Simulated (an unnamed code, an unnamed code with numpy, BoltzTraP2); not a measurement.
# Sr2TeSe (invented, alpha-NaFeO2 type): |S| of electrons against n = N_ionised, fitted and tested on a withheld row

System: Sr2TeSe (invented, alpha-NaFeO2 type), 1 Se, 1 Te and 2 Sr in the cell, space group R-3m. Cell as run: a = 7.988, b = 7.988, c = 7.988 Å, angles 33.4, 33.4, 33.4°, 4 atoms. From the study “What limits the mobility in Sr2TeSe (invented, alpha-NaFeO2 type)”.

Method: DFT PBE, scalar-relativistic, plane waves, PAW (unnamed code). Settings shared by all rows: cutoff 420 eV. The relaxation-time mobilities include in-scattering, computed again from the inputs after a first pass without it. The continuum model cannot tell whether a carrier traps itself on a few atoms, as holes do in many halides and oxides. Two models stand side by side: the polaron model dresses the carrier and counts polar modes alone, while the relaxation-time model keeps the bare mass and adds acoustic and impurity scattering, so their mobilities need not agree. Hellwarth's formula also reads low where kT is well under the phonon energy, by about 3kT/2ħω. These are closed-form models on parabolic, isotropic bands, good for trends.

Parabolic valleys; elastic rates added, polar scattering with in-scattering (Rode's ladder).

The table, with one value held back:

```
n = N_ionised (cm⁻³)  |S| of electrons (μV/K)
            1.000e15                     1086
            1.000e16                      888
            1.000e17                        ?
            1.000e18                      501
            1.000e19                      311
            1.000e20                      135
```

Q: Choose a law, fit it, and give the withheld |S| of electrons (n = N_ionised = 1.000e17 cm⁻³).

**Law.** For a non-degenerate semiconductor the Seebeck coefficient moves by (k/e) ln 10 = 198 μV/K for each decade of carriers, a straight line in log10 n. Only rows with |S| over 200 μV/K (a picked bound, near the onset of degeneracy) and past any maximum of |S| are used. In symbols, S = c0 + c1 log10 n, with |S| of electrons in μV/K.

**Fit.** Least squares on 4 rows: the means are 17 for log10 n and 696.5 for the value; the sums about the means are Sxx = 10 and Sxy = -1937. So c1 = Sxy/Sxx = -193.7 and c0 = 696.5 − c1 × 17 = 3989.4.

```
n = N_ionised (cm⁻³)  log10 n  computed     fit  computed − fit
            1.000e15       15      1086  1083.9             2.1
            1.000e16       16       888   890.2            -2.2
            1.000e18       18       501   502.8            -1.8
            1.000e19       19       311   309.1             1.9
```

The slope is -194 μV/K a decade, 98 % of the non-degenerate 198.

**Prediction.** At n = N_ionised = 1.000e17 cm⁻³, log10 n = 17, so the law predicts 696.5 μV/K. The computed value is 692 μV/K, 4.5 below the prediction (0.6 % of it). The row lies between fitted rows, so this is an interpolation. The miss is 2.2 times the rms residual of the fit, 2.0.

Measured cost of this study's runs, whether or not they are used above (PBE, Sr2TeSe, 4 atoms), all on 2 threads of AMD EPYC 9R45 (Zen 5), shared host:

| program | run | k-mesh | cutoff | dense mesh | runs | wall time |
| --- | --- | --- | --- | --- | --- | --- |
| unnamed code | SCF | 6×6×6 | 420 eV | – | 1 | 1.4 s |
| unnamed code | cell relaxation | 6×6×6 | 420 eV | – | 1 | 6.7 s |
| unnamed code | cell relaxation | 9×9×9 | 420 eV | – | 2 | 6.9 to 15 s each |
| unnamed code | SCF | 9×9×9 | 420 eV | – | 1 | 2.8 s |
| unnamed code | SCF, dense-mesh levels and bands, from a saved state | 9×9×9 | 420 eV | 18×18×18 | 1 | 17 s |
| unnamed code | SCF and states at listed k-points, from a saved state | 9×9×9 | 420 eV | – | 1 | 6.8 s |
| BoltzTraP2 | BoltzTraP2 interpolation and integration | – | – | 18×18×18 | 1 | 3.8 s |
| unnamed code | relaxation of atoms and states at listed k-points | 6×6×6 | 420 eV | – | 6 | 3.9 to 7.8 s each |
| unnamed code | DFPT phonons | 9×9×9 | 420 eV | – | 1 | 4.6 min |

[Launcher and loader lines and one remark on files are left out of these logs.]

[Logs are printed without paths, hosts, clocks, repeated set-up lines and the standing remarks that a program may print on its own settings, such as how far it seeks lower states.]

[Hosts, paths, dates, database ids (printed as entryN), source tags and the programs' standing remarks are cut or masked in the printed files.]
